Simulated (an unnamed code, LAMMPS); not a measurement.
# A frame of liquid Mg44Si45Fe11 (at. %) from 1650 K, run at 300 K (62 atoms) in motion, part 3 of 3

How do the atoms of a frame of liquid Mg44Si45Fe11 (at. %) from 1650 K, run at 300 K (62 atoms) move, and what local order do they keep?

unnamed code; Kohn-Sham DFT, PBE, PAW (set soft_2), plane waves.

The cell: 27 Mg, 28 Si and 7 Fe. The network of bonds at the start is that of the classical potential that made the cell. The cell was made at 1650 K but the dynamics is set to 300 K: the trajectory isn't one at 1650 K. Sampling is at Γ alone, for a cell whose shortest periodic width is 12 Å.

So far, density (g/cm³): step 5 (distances and neighbours late in the run) 1.68.

### Step 6. Single point at the last frame

The last frame is solved once more, with the analyses that the dynamics left out.

input.yaml

```yaml
crystal:
  lattice:
    - [12.19631, 0.0, 0.0]
    - [0.0, 12.19631, 0.0]
    - [0.0, 0.0, 12.19631]
  atoms:
    - { symbol: Mg, position: [0.7685, 0.17692, 0.01574] }
    - { symbol: Mg, position: [0.97468, 0.93908, 0.2235] }
    - { symbol: Mg, position: [0.80294, 0.38052, 0.15029] }
    - { symbol: Mg, position: [0.22204, 0.99566, 0.24011] }
    - { symbol: Mg, position: [0.35746, 0.28402, 0.42433] }
    - { symbol: Mg, position: [0.96792, 0.81314, 0.61207] }
    - { symbol: Mg, position: [0.13099, 0.35368, 0.61509] }
    - { symbol: Mg, position: [0.16306, 0.69032, 0.69661] }
    - { symbol: Mg, position: [0.71391, 0.6342, 0.33009] }
    - { symbol: Mg, position: [0.99617, 0.75447, 0.05033] }
    - { symbol: Mg, position: [0.8484, 0.02684, 0.68994] }
    - { symbol: Mg, position: [0.31451, 0.46987, 0.94007] }
    - { symbol: Mg, position: [0.03279, 0.24057, 0.14564] }
    - { symbol: Mg, position: [0.53446, 0.41101, 0.71774] }
    - { symbol: Mg, position: [0.98887, 0.30483, 0.87209] }
    - { symbol: Mg, position: [0.56831, 0.3131, 0.26835] }
    - { symbol: Mg, position: [0.11375, 0.98714, 0.61745] }
    - { symbol: Mg, position: [0.31887, 0.32954, 0.14864] }
    - { symbol: Mg, position: [0.58472, 0.59744, 0.03864] }
    - { symbol: Mg, position: [0.72088, 0.03974, 0.37703] }
    - { symbol: Mg, position: [0.39752, 0.18495, 0.7984] }
    - { symbol: Mg, position: [0.70469, 0.54965, 0.57238] }
    - { symbol: Mg, position: [0.6034, 0.97888, 0.61645] }
    - { symbol: Mg, position: [0.96072, 0.49746, 0.44831] }
    - { symbol: Mg, position: [0.94397, 0.20534, 0.37729] }
    - { symbol: Mg, position: [0.76142, 0.63344, 0.83041] }
    - { symbol: Mg, position: [0.7577, 0.27578, 0.56839] }
    - { symbol: Si, position: [0.72785, 0.35969, 0.90299] }
    - { symbol: Si, position: [0.40974, 0.70512, 0.55155] }
    - { symbol: Si, position: [0.84137, 0.13108, 0.2099] }
    - { symbol: Si, position: [0.54516, 0.40982, 0.4682] }
    - { symbol: Si, position: [0.35319, 0.46373, 0.5447] }
    - { symbol: Si, position: [0.29249, 0.05765, 0.43706] }
    - { symbol: Si, position: [0.10104, 0.44002, 0.15101] }
    - { symbol: Si, position: [0.11566, 0.74513, 0.44013] }
    - { symbol: Si, position: [0.70196, 0.78642, 0.55492] }
    - { symbol: Si, position: [0.20851, 0.26711, 0.96013] }
    - { symbol: Si, position: [0.31704, 0.78624, 0.19345] }
    - { symbol: Si, position: [0.77717, 0.42972, 0.73953] }
    - { symbol: Si, position: [0.89149, 0.56299, 0.00405] }
    - { symbol: Si, position: [0.81902, 0.83468, 0.38993] }
    - { symbol: Si, position: [0.54134, 0.33776, 0.96393] }
    - { symbol: Si, position: [0.74599, 0.40766, 0.39774] }
    - { symbol: Si, position: [0.47958, 0.07322, 0.46059] }
    - { symbol: Si, position: [0.25355, 0.4805, 0.35468] }
    - { symbol: Si, position: [0.09162, 0.4954, 0.96075] }
    - { symbol: Si, position: [0.38637, 0.92005, 0.55512] }
    - { symbol: Si, position: [0.42282, 0.88924, 0.34024] }
    - { symbol: Si, position: [0.9563, 0.71617, 0.31654] }
    - { symbol: Si, position: [0.36825, 0.58453, 0.70399] }
    - { symbol: Si, position: [0.19555, 0.62929, 0.09332] }
    - { symbol: Si, position: [0.93438, 0.54777, 0.19117] }
    - { symbol: Si, position: [0.48992, 0.68429, 0.22889] }
    - { symbol: Si, position: [0.12429, 0.16138, 0.48261] }
    - { symbol: Si, position: [0.54725, 0.20613, 0.61859] }
    - { symbol: Fe, position: [0.30663, 0.72956, 0.38052], spin: 2.2 }
    - { symbol: Fe, position: [0.12122, 0.59426, 0.28541], spin: 2.2 }
    - { symbol: Fe, position: [0.12987, 0.77536, 0.22059], spin: 2.2 }
    - { symbol: Fe, position: [0.32481, 0.57818, 0.22291], spin: 2.2 }
    - { symbol: Fe, position: [0.43007, 0.56932, 0.39938], spin: 2.2 }
    - { symbol: Fe, position: [0.22037, 0.58914, 0.50164], spin: 2.2 }
    - { symbol: Fe, position: [0.53605, 0.75579, 0.42671], spin: 2.2 }
magnetization:
  spin_polarized: true
kpoints:
  mp_grid: { grid: [1, 1, 1] }
hamiltonian:
  xc: pbe
scf:
  occupations: { method: fermi_dirac, width: 0.025 }
  lower_state_search: "off"
output:
  forces: true
  stress: true
  populations: true
  dos:
    method: { smearing: { sigma: 0.15 } }
    de: 0.1
    projected: { site_lists: { Fe: [Fe], Mg: [Mg], Si: [Si] } }
  eigenvalues: true
  write_density: true
  write_potential: true
  volumetric_format: npy
```

The run is started by

```console
dft run input.yaml --threads 8 --pin off --max-ram 15872MiB --backend cpu --events-out ev --progress --plain --runs-dir out
```

Numbers of over 12 decimals in the logs are rounded to 6 here.

Log:

```text
[...]
Crystal: 62 atoms, lattice volume = 1814.201 Å³
Basis set: ecut = 420 eV, 35513 PW (Γ), exchange–correlation on 180×180×180 points (8 copies of the dense FFT grid, shifted against one another)
Bands: 317, of which v1, the nominal top of the filled ones, is band 247 counted from 1 (246 counted from 0)
Symmetry: 1 space group operations
[...]
k-points: 1
[...]
Starting moments: Σ|m| = 15.4 μB on 7 of 62 sites
[...]
SCF iter   1: F=—  HF=-101138.814030 eV  |F-HF|=—  |Δ(HF+E_count)|=         —  Δρ=1.03e-1 (↑2.57e-2 ↓1.03e-1)  dr2=1.00e3  dr2_m=2.72e1  M=2.148 μB ∫|m|=4.511 μB  β_m=0.30  ethr=3.10e-3  ⟨swp⟩=6.5  Hψ=2490  notcnv=0  defer=46
[...]
SCF iter  18: F=—  HF=-101082.535019 eV  |F-HF|=—  |Δ(HF+E_count)|=   1.85e-2  Δρ=4.23e-3 (↑1.76e-3 ↓4.23e-3)  dr2=8.09e-1  dr2_m=4.65e-2  M=12.919 μB ∫|m|=16.691 μB  β_m=0.30  ethr=8.86e-5  ⟨swp⟩=3.5  Hψ=903  notcnv=0  defer=96
[...]
spin-set hold released at iteration 18 (site moments' squared step at or under half its running peak, from the soft ceiling on): the magnetisation degrees of freedom join the quasi-Newton model from the next iteration; the mixer history was flushed
SCF iter  19: F=—  HF=-101082.723327 eV  |F-HF|=—  |Δ(HF+E_count)|=   1.88e-1  Δρ=1.05e-2 (↑4.82e-3 ↓1.05e-2)  dr2=5.21e0  dr2_m=1.60e-1  M=12.723 μB ∫|m|=16.550 μB  β_m=0.13  ethr=8.86e-5  ⟨swp⟩=4.5  Hψ=1082  notcnv=0  defer=96  recentre
[...]
SCF iter  66: F=-101082.625272 eV  HF=-101082.625272 eV  |F-HF|=2.23e-8  |Δ(HF+E_count)|=   1.75e-9  Δρ=8.96e-7 (↑6.38e-7 ↓8.96e-7)  dr2=5.72e-8  dr2_m=5.35e-9  M=14.409 μB ∫|m|=18.048 μB  ethr=2.02e-11  ⟨swp⟩=19.5  Hψ=4814  notcnv=0
SCF 1 converged in 66 iterations: F = -101082.625272 eV  dr2 = 5.72e-8
[...]
WARN: The input density's exchange-correlation potential varies sharply where the density is thin. Do not read a vacuum level from v_tot or v_xc, or from such a field of the output density. On a cell that repeats whose density bears no net charge and no dipole along the vacuum's axis use v_es (v_loc + v_h of the components); [...]
SCF converged after 66 iterations
Magnetization: 14.4091 μB (254.2045 up, 239.7955 down)
Absolute magnetization: 18.0686 μB (∫|ρ↑−ρ↓|, with the PAW one-centre terms)
[...]
Per-site moments (μB) at R_I (Å): [(0.00686407, 1.068529), (-0.015256, 1.135003), (0.000835038, 1.089764), (0.00230061, 1.097575), (0.011121, 1.088400), [...]
Free energy (F): -101082.625272 eV
[...]
Internal energy: -101082.543587 eV  (E = F + TS)
E sigma→0 (E₀):  -101082.584430 eV
Entropy (-TS):   -0.081684 eV (-1.317 meV/atom)
Fermi energy:    3.716507 eV
[...]
--- Forces (eV/Å), atoms counted from 1 ---
  atom   1  Mg    -0.11322070    -0.09845709    -0.26255306
  atom   2  Mg    -0.26725251     0.25151201     0.19650982
  atom   3  Mg    -0.00094222    -0.04811102     0.30961918
  atom   4  Mg     0.05088540    -0.45852070    -0.03672364
  atom   5  Mg    -0.17459933    -0.80114157    -0.01429006
  atom   6  Mg    -0.81736422    -0.62894178    -0.39426386
  atom   7  Mg     0.20709144     0.00438355    -0.33402515
  atom   8  Mg     0.07657433    -0.21496145    -0.01669331
  atom   9  Mg    -0.12058738    -0.04548179    -0.03575637
  atom  10  Mg     0.09070761    -0.40281411    -0.01391886
  atom  11  Mg     0.00923586     0.11936427    -0.21418844
  atom  12  Mg     0.35500761     0.42196227    -0.26405267
  atom  13  Mg     0.22085680    -0.65446635    -0.29777677
  atom  14  Mg     0.06235757    -0.05304611     0.07469053
[...]
atom  61  Fe    -0.30449143     0.64280006     0.21549551
  atom  62  Fe     0.06279233    -0.33086172    -0.66897858
  max |Σ_I F_I| component: 6.27e-5 eV/Å
--- Stress (GPa, compression-positive) ---
       -5.112974       0.647660      -0.089721
        0.647659      -3.667379      -0.510563
       -0.089720      -0.510563      -3.582517
  P = ⅓ Tr σ = -4.1210 GPa (-41.210 kbar)
--- Band table (eV) ---
[...]
--- Löwdin populations: 62 sites ---
  site symbol       q [e]    m [muB]
     0     Mg      8.8546     0.0141
     1     Mg      8.9959    -0.0183
     2     Mg      8.8495     0.0034
[...]
61     Fe     15.6189     2.0868
  spilling = 0.016729 (of n_electrons = 494.000000)
```

Run time: 97 s. Hardware: 8 threads of Arm Neoverse V1, shared host; peak memory 3.4 GiB.

The program notes that the exchange-correlation potential is rough where the density is thin.

The run gave:

```yaml
free_energy: -101082.6253 eV
free_energy_per_atom: -1630.3649 eV/atom
scf_cycles: 66
pressure: -4.121 GPa
r_m_s_force_component: 0.3997 eV/Å
longest_force: 1.421 eV/Å
fermi_energy: 3.717 eV
levels_partly_filled_by_over_2_per_cent: 7
total_moment: 14.41 μB
absolute_moment: 18.07 μB
spilling_of_the_projection: 0.01673
```

Length of the force by element:

| element | coordination | atoms | mean length of the force (eV/Å) | spread | least | most |
| --- | --- | --- | --- | --- | --- | --- |
| Fe | all | 7 | 0.803 | 0.271 | 0.312 | 1.29 |
| Mg | all | 27 | 0.437 | 0.233 | 0.111 | 1.10 |
| Si | all | 28 | 0.758 | 0.267 | 0.307 | 1.42 |

Magnetic moments by element:

| element | coordination | atoms | mean moment (μB) | spread | least | most |
| --- | --- | --- | --- | --- | --- | --- |
| Fe | all | 7 | 1.97 | 0.137 | 1.76 | 2.19 |
| Mg | all | 27 | 4.0e-4 | 0.0087 | -0.0174 | 0.0163 |
| Si | all | 28 | -0.0076 | 0.021 | -0.0485 | 0.0335 |

Density of states as counts of states in windows of 0.5 eV (from the Fermi level), total and the larger projections:

| from (eV) | to (eV) | total up | total down | Si p | Fe d | Si s | Mg s |
| --- | --- | --- | --- | --- | --- | --- | --- |
| -10 | -9.5 | 2.3 | 2.3 | 0.8 | 0.1 | 3.3 | 0.3 |
| -9.5 | -9 | 1.6 | 1.6 | 0.5 | 0.0 | 2.3 | 0.3 |
| -9 | -8.5 | 2.0 | 2.0 | 0.8 | 0.1 | 2.6 | 0.3 |
| -8.5 | -8 | 2.8 | 2.7 | 1.2 | 0.1 | 3.6 | 0.4 |
| -8 | -7.5 | 3.2 | 3.2 | 1.3 | 0.1 | 4.2 | 0.7 |
| -7.5 | -7 | 4.1 | 3.8 | 1.8 | 0.2 | 5.1 | 0.5 |
| -7 | -6.5 | 2.0 | 2.3 | 0.9 | 0.2 | 2.8 | 0.2 |
| -6.5 | -6 | 2.7 | 2.4 | 1.6 | 0.3 | 2.7 | 0.4 |
| -6 | -5.5 | 2.8 | 3.0 | 1.8 | 0.3 | 3.2 | 0.4 |
| -5.5 | -5 | 1.5 | 1.5 | 1.0 | 0.2 | 1.5 | 0.3 |
| -5 | -4.5 | 3.1 | 1.8 | 2.7 | 0.6 | 0.4 | 0.8 |
| -4.5 | -4 | 5.3 | 4.8 | 5.6 | 1.3 | 0.9 | 1.7 |
| -4 | -3.5 | 8.0 | 6.1 | 7.7 | 2.2 | 1.1 | 2.5 |
| -3.5 | -3 | 10.4 | 7.4 | 9.3 | 4.1 | 1.0 | 2.8 |
| -3 | -2.5 | 10.3 | 8.1 | 8.3 | 6.0 | 0.8 | 2.6 |
| -2.5 | -2 | 12.4 | 8.1 | 9.3 | 6.9 | 1.0 | 2.6 |
| -2 | -1.5 | 13.4 | 9.6 | 9.4 | 9.1 | 0.9 | 2.5 |
| -1.5 | -1 | 11.5 | 10.8 | 9.2 | 7.9 | 1.0 | 2.7 |
| -1 | -0.5 | 8.0 | 10.4 | 8.2 | 5.4 | 0.9 | 2.1 |
| -0.5 | 0 | 7.5 | 8.2 | 6.7 | 3.8 | 0.8 | 2.3 |
| 0 | 0.5 | 6.4 | 10.8 | 5.8 | 4.9 | 1.0 | 2.6 |
| 0.5 | 1 | 9.0 | 12.6 | 6.7 | 5.7 | 1.2 | 3.6 |
| 1 | 1.5 | 8.4 | 11.2 | 6.2 | 3.1 | 1.2 | 3.8 |
| 1.5 | 2 | 8.7 | 9.0 | 5.8 | 1.6 | 1.1 | 2.9 |
| 2 | 2.5 | 8.6 | 9.3 | 5.4 | 1.1 | 0.8 | 2.0 |
| 2.5 | 3 | 10.0 | 10.0 | 5.3 | 0.9 | 0.8 | 2.2 |

Between -26 and -10 eV lie 6 more states.

The stored curve holds about 221 of the 494 electrons; the rest, give or take the few that broadening carries across the Fermi level, lie in deeper levels below its range.

The levels nearest the highest filled one (over half full), pooled over k-points and spins:

| level less the highest filled one (eV) | occupation |
| --- | --- |
| -0.159 | 1 |
| -0.129 | 0.999 |
| -0.0929 | 0.995 |
| -0.0698 | 0.988 |
| -0.0302 | 0.943 |
| 0 | 0.831 |
| 0.0432 | 0.465 |
| 0.0592 | 0.315 |
| 0.0593 | 0.314 |
| 0.0995 | 0.084 |
| 0.106 | 0.065 |
| 0.196 | 0.002 |

Spin density in the bc plane at fractional x = 0.116, with atoms of Mg and Si and Fe within 0.2 Å of it.

Ten even steps from '0' (0.0 e/Å³) to '9' (3.1 e/Å³), each cell a mean:
```
0000000000000000000000000000000000
0000000000000000000000000000000000
0000000000000000000000000000000000
0000000000000000000000000000000000
0000000000000000000000000000000000
0000000000000000000000000000000000
0000000000000000000000000000000000
0000000000000000000000000000000000
0000000000000000000000000000000000
0000000000000000000000000000000000
0000000000000000000000000000000000
0000000000000000000000000000000000
0000000000000000000000000000000000
0000000000000000000000000000000000
0000000000000000000000000000000000
0000000000000000000000000000000000
0000000000000000000484000000000000
0000000000000000000373000131000000
0000000000000000000000000496100000
0000000000000000000000000132000000
0000000000000000000000000000000000
0000000000000000000000000000000000
0000000000000000000000000000000000
0000000000000000000000000000000000
```
Columns run along b (12.2 Å), rows up along c (12.2 Å). Atoms in or near the plane, at fractional coordinates: Mg at (0.35, 0.62), Mg at (0.99, 0.62), Si at (0.44, 0.15), Si at (0.75, 0.44), Si at (0.16, 0.48), Fe at (0.59, 0.29), Fe at (0.78, 0.22).

Electrostatic potential energy in the bc plane at fractional x = 0.116, with atoms of Mg and Si and Fe within 0.2 Å of it. With pseudopotentials it is smooth inside the atoms' cores, unlike the true potential.

Ten even steps from '0' (-49 eV) to '9' (8 eV), each cell a mean:
```
9999999998999973002799999999999999
9999999998999985114799999999999999
9999999999999998778999999999999999
9999999999999999999999999999999999
9999999999999999999999999999999999
9999999999999999999999888899999999
8999999999999999999998645789999998
6789999999866789999998645789999875
0489999998510278999999877899998720
0489999998500278999999999999998720
6888767899865789999999999999999876
9987201489999999999999987678999999
9986100379999999999999862015899999
9998534789999999999999850004899999
9999988999999999999999874347999999
9999999999999999998545888889999999
9999999999999999985000589888999999
9999999999999999985001587312699999
9999999999999866788656885000389999
9999999888998510268999997312699999
9999998888998400168988899888999999
9999999889998744689887889999999999
9999999999999988888988899999999999
9999999999999987446899999999999999
```
Columns run along b (12.2 Å; values clipped at the 3rd and 97th percentile), rows up along c (12.2 Å). Atoms in or near the plane, at fractional coordinates: Mg at (0.35, 0.62), Mg at (0.99, 0.62), Si at (0.44, 0.15), Si at (0.75, 0.44), Si at (0.16, 0.48), Fe at (0.59, 0.29), Fe at (0.78, 0.22).

The cell holds a total moment of 14.4 μB; no search proves this magnetic order the lowest.

A closer look about Si44, which bears the longest force: 16 atoms, nearest first, numbered in the order of the input, with positions taken from that point.

| atom | x | y | z | distance (Å) | moment (μB) | Fx | Fy | Fz (eV/Å) |
| --- | --- | --- | --- | --- | --- | --- | --- | --- |
| Si44 | 0.00 | 0.00 | 0.00 | 0.00 | 0.01 | 1.05 | 0.96 | -0.03 |
| Si33 | -2.28 | -0.19 | -0.29 | 2.31 | 0.02 | -0.69 | -0.04 | -0.12 |
| Si47 | -1.14 | -1.87 | 1.15 | 2.47 | 0.01 | -0.28 | -0.60 | 0.18 |
| Si55 | 0.83 | 1.62 | 1.93 | 2.65 | 0.02 | -0.60 | -0.19 | -0.43 |
| Mg23 | 1.51 | -1.15 | 1.90 | 2.69 | 0.00 | -0.08 | -0.03 | 0.15 |
| Si48 | -0.69 | -2.24 | -1.47 | 2.77 | -0.05 | -0.17 | 0.02 | -0.41 |
| Mg5 | -1.49 | 2.57 | -0.44 | 3.00 | 0.01 | -0.17 | -0.80 | -0.01 |
| Mg20 | 2.94 | -0.41 | -1.02 | 3.14 | 0.01 | -0.11 | -0.04 | 0.06 |
| Mg16 | 1.08 | 2.93 | -2.34 | 3.90 | 0.01 | -0.15 | 0.05 | -0.22 |
| Fe62 | 0.69 | -3.87 | -0.41 | 3.95 | 1.94 | 0.06 | -0.33 | -0.67 |
| Si31 | 0.80 | 4.11 | 0.09 | 4.18 | -0.02 | -0.20 | 0.01 | 0.23 |
| Mg4 | -3.14 | -0.95 | -2.69 | 4.24 | 0.00 | 0.05 | -0.46 | -0.04 |
| Mg27 | 3.39 | 2.47 | 1.31 | 4.40 | 0.01 | -0.10 | -0.33 | 0.54 |
| Mg21 | -1.00 | 1.36 | 4.12 | 4.45 | 0.01 | -0.01 | 0.55 | 0.02 |
| Si54 | -4.33 | 1.08 | 0.27 | 4.47 | 0.00 | 0.82 | 0.08 | 0.42 |
| Si36 | 2.71 | -3.50 | 1.15 | 4.57 | -0.03 | 0.26 | -0.32 | -0.50 |

### Step 7. Summary of results

| Property | Result |
| --- | --- |
| mean temperature, second half | 834.1 K |
| temperature swing, second half | 20.78 K |
| slope of the conserved energy against time, by least squares | -0.8602 meV/atom/ps |
| free energy per atom | -1630.3649 eV/atom |
| pressure | -4.121 GPa |
| r.m.s. force component | 0.3997 eV/Å |
| wall time of the 3 DFT runs | 42 min |

Over the second half of 120 fs the temperature averages 834 K, rising from about 811 to 857 K (means over the first and last quarter of that half). The conserved energy stays within 0.14 meV/atom, peak to peak. The mean temperature of 834 K lies well off the 300 K of the input, so the thermostat hasn't yet brought the run to equilibrium. The run spans 0.12 ps, too short for its means to be equilibrium values. 7 levels are partly filled, by over 2 % (at Γ alone): no clear gap opens at this level. The cell holds a total moment of 14.4 μB; no search proves this magnetic order the lowest.

**Limits.** In the spin-polarised runs the search for a state of lower energy was switched off. The run was spin polarised, started with 7 parallel moments, ending at 14.4 μB in the cell; that starting order needn't be the real material's, and it bears on forces, charges and levels. The moments were started parallel, whereas the real liquid is a paramagnet at this temperature. The pressure of -4.1 GPa is that of one thermal frame at a volume set beforehand, without the kinetic term.

[Logs are printed without paths, hosts, clocks, repeated set-up lines and the standing remarks that a program may print on its own settings, such as how far it seeks lower states.]

[Hosts, paths, dates, database ids (printed as entryN), source tags and the programs' standing remarks are cut or masked in the printed files.]
